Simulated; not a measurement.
# O70.7P8.4V20.9 (191 atoms): melt and quench, part 2 of 2

Wanted: the structure of O70.7P8.4V20.9 (191 atoms) in the melt and after a fast quench.

Kohn-Sham DFT, PBE, PAW (set soft_2), plane waves.

The cell: 135 O, 16 P and 40 V. The main run has no spin polarisation. Sampling is at Γ alone, for a cell whose shortest periodic width is 14 Å.

So far, density (g/cm³): step 5 (local order late in the run) 2.89; step 8 (structure statistics late in the run) 2.89.

## (9) Cell and atoms relaxed

The cell is relaxed with the atoms, since the starting lattice needn't suit this functional.

Input file input.yaml:

```yaml
crystal:
  lattice:
    - [13.9147, 0.0, 0.0]
    - [0.0, 13.9147, 0.0]
    - [0.0, 0.0, 13.9147]
  atoms:
    - { symbol: O, position: [0.36739, 0.59734, 0.33161] }
    - { symbol: O, position: [0.69165, 0.08349, 0.3821] }
    - { symbol: O, position: [0.56559, 0.72696, 0.09567] }
    - { symbol: O, position: [0.15939, 0.38884, 0.66958] }
    [... 181 atom lines left out ...]
    - { symbol: V, position: [0.77798, 0.62674, 0.11314] }
    - { symbol: V, position: [0.30178, 0.77481, 0.05626] }
    - { symbol: V, position: [0.68587, 0.07589, 0.92264] }
    - { symbol: V, position: [0.25485, 0.43463, 0.61725] }
    - { symbol: V, position: [0.87172, 0.93903, 0.98612] }
    - { symbol: V, position: [0.64514, 0.46649, 0.89014] }
kpoints:
  mp_grid: { grid: [1, 1, 1] }
hamiltonian:
  xc: pbe
scf:
  occupations: { method: fermi_dirac, width: 0.05 }
output:
  forces: true
relax:
  f_tol: 0.05
  max_steps: 150
  cell: {}
```

On the command line:

```console
$ dft run input.yaml --threads 32 --pin off --max-ram 143360MiB --backend cuda --events-out ev --progress --plain --runs-dir out
```

It took 2.7 min on 1 × NVIDIA GB200 with 32 threads of Arm Neoverse V2, shared host; peak memory 1.8 GiB.

That memory is the host's.

The program notes that the band table was not solved further than the SCF left it.

Relaxation path (22 of 83):

```tsv
step	energy less that of the first step (eV)	largest force component (eV/Å)	pressure (GPa)	volume (Å³)
1	0.0000	3.1838	1.39	2694.15
5	-8.0007	0.6698	-0.03	2844.22
9	-9.5122	0.6121	-0.01	2877.05
13	-9.9086	0.2877	-0.12	2885.83
17	-10.3589	0.5778	-0.16	2902.13
21	-10.7267	0.3073	-0.02	2905.14
24	-11.0098	0.3305	-0.10	2905.74
28	-11.1563	0.1144	-0.02	2898.43
32	-11.4286	1.3037	-0.23	2875.35
36	-11.7655	0.2718	-0.08	2886.73
40	-11.8507	0.3230	-0.06	2894.14
44	-12.0501	1.6102	0.03	2896.27
48	-12.3526	0.1168	-0.04	2898.71
52	-13.7363	0.0461	0.74	2896.09
56	-13.7152	0.1582	0.07	2988.05
60	-13.8580	0.4695	0.04	2998.95
63	-13.8926	0.1818	-0.05	3007.63
67	-13.8903	0.0869	0.02	3014.78
71	-13.8977	0.0307	0.00	3015.65
75	-14.4827	0.0906	-0.02	3038.19
79	-14.5721	0.1114	-0.01	3047.54
83	-14.6028	0.0345	0.01	3047.02
```

Relaxation steps 44, 81 were tried and not accepted.

```tsv
cell as run	before	after	change
a (Å)	13.915	13.973	+0.4 %
b (Å)	13.915	15.286	+9.9 %
c (Å)	13.915	14.303	+2.8 %
α (°)	90.00	89.03	-1.1 %
β (°)	90.00	92.40	+2.7 %
γ (°)	90.00	93.27	+3.6 %
volume (Å³/atom)	14.11	15.95	+13.1 %
```

The atoms that moved most (Å, as changes of fractional coordinates times the final cell):

```tsv
atom	dx	dy	dz	length
O47	-0.277	-1.473	1.264	1.960
O34	-0.073	1.790	0.441	1.845
O52	-1.415	-0.955	-0.160	1.714
O98	-0.715	1.461	0.459	1.690
O60	-0.515	-1.300	-0.908	1.668
O133	-0.024	0.579	-1.510	1.617
O49	-0.590	-1.014	1.097	1.607
V172	0.882	0.966	0.825	1.546
```

The relaxation changed the energy by -76.5 meV/atom, and atoms moved by 0.82 Å r.m.s., 2.0 Å at most.

## (10) Distances and neighbours after relaxation

Density 2.56 g/cm³, 15.95 Å³ an atom.

Pair distribution functions g(r), in bins of 0.2 Å:

```tsv
r (Å)	total	O-O	O-V	O-P	V-V	V-P	P-P
1.20	0.04	0.08	0.00	0.00	0.00	0.00	0.00
1.40	0.16	0.14	0.00	0.78	0.00	0.00	0.00
1.60	2.47	0.00	3.55	12.00	0.00	0.00	0.00
1.80	1.96	0.00	6.38	0.56	0.00	0.00	0.00
2.00	0.76	0.00	2.55	0.00	0.00	0.00	0.00
2.20	0.07	0.00	0.24	0.00	0.00	0.00	0.00
2.40	0.22	0.45	0.00	0.00	0.00	0.00	0.00
2.60	1.62	3.16	0.14	0.00	0.00	0.00	0.00
2.80	1.38	2.60	0.11	0.07	0.39	0.26	2.38
3.00	0.79	1.25	0.15	0.45	0.33	0.41	5.29
3.20	0.72	0.66	0.23	0.88	1.45	4.40	0.00
3.40	0.87	0.65	0.67	0.88	3.04	2.99	0.00
3.60	0.86	0.71	0.99	0.86	2.50	0.14	0.00
3.80	1.01	0.89	1.38	1.22	0.10	0.13	0.00
4.00	0.98	0.71	1.30	1.64	0.47	0.58	0.58
4.20	1.08	0.79	1.56	1.41	0.86	0.33	0.52
4.40	1.06	0.78	1.52	1.53	0.39	0.50	0.98
4.60	0.99	0.97	1.15	0.86	0.50	0.80	1.79
4.80	0.97	1.01	0.95	0.71	1.04	1.39	0.40
5.00	0.97	1.15	0.70	0.74	1.46	1.06	0.76
5.20	1.11	1.44	0.68	0.67	1.41	1.34	1.03
5.40	1.04	1.21	0.88	0.91	0.78	0.91	0.33
5.60	0.99	1.06	0.85	0.89	1.21	1.27	0.59
5.80	0.97	0.94	1.01	0.62	1.49	1.29	2.26
6.00	0.95	0.86	1.02	1.22	0.71	1.31	0.26
6.20	1.05	0.94	1.18	1.22	1.03	1.04	0.25
6.40	0.99	0.90	1.02	1.44	0.89	0.55	1.41
6.60	1.02	0.88	1.16	1.17	1.05	1.22	1.96
```

Bonds by pair of elements; cutoffs follow the first minimum of g(r), held within bounds set by covalent radii, and pairs that aren't listed don't count as bonded:

```tsv
pair A-B	cutoff (Å)	bonds	mean length (Å)	spread (Å)	shortest (Å)	B about A	A about B
O-O	1.49	3	1.36	0.067	1.27	0.044	0.044
O-V	2.56	184	1.82	0.158	1.57	1.36	4.6
O-P	2.08	59	1.58	0.059	1.47	0.437	3.69
```

How many atoms have how many bonded neighbours:

```tsv
element	mean	1	2	3	4	5	6
O	1.84	28	100	7	0	0	0
P	3.69	0	0	5	11	0	0
V	4.6	0	0	0	19	18	3
```

Bond angles (no mean is given where the spread exceeds 20°):

```tsv
angle	count	mean (°)	spread (°)
O-V-O	339	-	-
O-P-O	81	108	5.5
V-O-V	64	136	20
P-O-V	44	142	12
P-O-P	7	128	7.2
```

Bond length by coordination (bonds to H left out):

```tsv
element	coordination	atoms	mean bond length (Å)
O	1	28	1.56
O	2	100	1.76
O	3	7	1.95
P	3	5	1.65
P	4	11	1.56
V	4	19	1.74
V	5	18	1.86
V	6	3	1.96
```

Rings of the network by King's shortest-path rule, up to 12 atoms, one path for each pair of neighbours; H, halogens, alkali and alkaline-earth atoms are left out, and the last column divides by all other atoms, bonded or not:

```tsv
ring size (atoms)	rings	per network atom
3	1	0.005
4	4	0.021
6	11	0.058
7	1	0.005
8	14	0.073
9	1	0.005
10	16	0.084
11	1	0.005
12	21	0.11
```

First main peaks of g(r), for some of the pairs, lie near 2.7 Å (O-O), 1.8 Å (O-V), 1.6 Å (O-P), 3.4 Å (V-V), 3.3 Å (V-P) and 2.9 Å (P-P). Counting bonds as in the table, 74 % of O atoms have 2, 69 % of P atoms have 4 and 48 % of V atoms have 4 bonded neighbours. 3 O–O bonds of about 1.36 Å are present, between the lengths in O2 and in peroxide; random starts, short melts and fast quenches favour such defects. Rings of 12 atoms are the most common (30 % of those counted); sizes run from 3 to 12, where the search stops.

## (11) Summary of results

```
mean temperature, second half (liquid at 1800 K)                                : 2044 K
temperature swing, second half (liquid at 1800 K)                               : 131.3 K
mean pressure, second half (liquid at 1800 K)                                   : 4.814 GPa
slope of the conserved energy against time, by least squares (liquid at 1800 K) : -2.417 meV/atom/ps
mean temperature, second half (held at 300 K)                                   : 322.4 K
temperature swing, second half (held at 300 K)                                  : 11.92 K
slope of the conserved energy against time, by least squares (held at 300 K)    : -0.2707 meV/atom/ps
energy change in the relaxation (cell and atoms relaxed)                        : -76.45 meV/atom
r.m.s. displacement (cell and atoms relaxed)                                    : 0.824 Å
largest displacement (cell and atoms relaxed)                                   : 1.96 Å
wall time of the 6 DFT runs                                                     : 34 min
```

What this shows: Melting at 2400 K: by the end of the lags followed (0.23 ps), the least mobile element has a mean square displacement of 2.1 Å², too little over such short lags to show that the memory of the start is lost. Melting at 2400 K: the mean temperature of 3133 K lies well off the 2400 K of the input, so the thermostat hasn't yet brought the run to equilibrium. Liquid at 1800 K: by the end of the lags followed (0.17 ps), the least mobile element has a mean square displacement of 0.71 Å², too little over such short lags to show that the memory of the start is lost. Liquid at 1800 K: the potential energy still drifts by -40 meV/atom between the last two quarters, so the cell isn't at equilibrium and its averages are those of a relaxing fluid. Liquid at 1800 K: the mean temperature of 2044 K lies well off the 1800 K of the input, so the thermostat hasn't yet brought the run to equilibrium. Liquid at 1800 K: by these cutoffs 60 % of O atoms have 2, 50 % of P atoms have 4 and 50 % of V atoms have 4 bonded neighbours.

Quench from 1800 to 300 K: the potential energy falls by 274 meV/atom from the first block (1789 K) to the last (553 K); harmonic vibrations alone would give 160 meV/atom, and the rest comes from structural change and anharmonicity. Held at 300 K: with the cutoffs above, 73 % of O atoms have 2, 69 % of P atoms have 4 and 50 % of V atoms have 5 bonded neighbours. Cell and atoms relaxed: the relaxation changed the energy by -76.5 meV/atom, and atoms moved by 0.82 Å r.m.s., 2.0 Å at most. Cell and atoms relaxed: counting bonds as in the table, 74 % of O atoms have 2, 69 % of P atoms have 4 and 48 % of V atoms have 4 bonded neighbours.

What to keep in mind: At the set density the liquid holds a mean pressure of 4.8 GPa, so this isn't the functional's own density for the liquid at that temperature. The cell edges changed by +0, +10 and +3 % with the Γ point alone; in so small a cell a change of shape can follow the discrete levels, so shape, energy gain and any gap at the end may be artefacts of the sampling.

Calculation beside experiment:

```tsv
quantity	measured	this cell	difference	method of the measurement
density, glass	2.8926 g/cm³	2.56 g/cm³	-11.6 %	measured bulk density
number of O about V, glass	4.52	4.6	+1.8 %	RMC model of diffraction data
```

The cell differs from the measured neighbour counts by up to 1.8 % and density by up to 11.6 %. The structures come from short DFT dynamics in a small cell, at a density set beforehand until any relaxation of the cell. Our coordination numbers hang on a cutoff, and experiments count neighbours in their own ways.

[Logs are printed without paths, hosts, clocks, repeated set-up lines and the standing remarks that a program may print on its own settings, such as how far it seeks lower states.]

[Hosts, paths, dates, database ids (printed as entryN), source tags and the programs' standing remarks are cut or masked in the printed files.]
